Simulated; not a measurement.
Computed results, one entry a study.

```cif
data_tizn6cd
_symmetry_space_group_name_H-M 'P4/mmm'
_symmetry_Int_Tables_number 123
_cell_length_a 5.5403
_cell_length_b 5.5403
_cell_length_c 3.9266
_cell_angle_alpha 90.000
_cell_angle_beta 90.000
_cell_angle_gamma 90.000
_cell_volume 120.53
loop_
_atom_site_label
_atom_site_type_symbol
_atom_site_symmetry_multiplicity
_atom_site_Wyckoff_symbol
_atom_site_fract_x
_atom_site_fract_y
_atom_site_fract_z
_atom_site_occupancy
Cd1 Cd 1 b 0.00000 0.00000 0.50000 1
Zn1 Zn 4 j 0.73831 0.73831 0.00000 1
Zn2 Zn 2 e 0.00000 0.50000 0.50000 1
Ti1 Ti 1 d 0.50000 0.50000 0.50000 1
_calc_subject 'TiZn6Cd, from a guessed structure to a relaxed one'
_calc_method 'DFT, PBEsol, plane-wave PAW, files of the set soft_1, scalar-relativistic, no spin, cell and ions relaxed at zero pressure; PAW set soft_1 (and 1 further level or step)'
_calc_program 'unnamed code'
_calc_settings_of_one_run 'cutoff 420 eV, 5×5×7 k-mesh, Fermi-Dirac occupations, smearing width 0.05 eV, PAW set soft 1'
_calc_cost '2 runs, 48 s in all on 4 threads of Arm Neoverse V1, shared host (the runs of this entry)'
_calc_notes 'Bands cross the Fermi level, so it is a metal or semimetal at this level. The runs have no spin, and magnetism wasn’t tested.'
_calc_space_group_relaxed 'P4/mmm'
_calc_conventional_cell 'a = 5.540, b = 5.540, c = 3.927 Å; α = 90.0°, β = 90.0°, γ = 90.0°'
_calc_volume_per_atom '15.07 Å³ (guess 16.34)'
```

[Logs are printed without paths, hosts, clocks, repeated set-up lines and the standing remarks that a program may print on its own settings, such as how far it seeks lower states.]

[Hosts, paths, dates, database ids (printed as entryN), source tags and the programs' standing remarks are cut or masked in the printed files.]
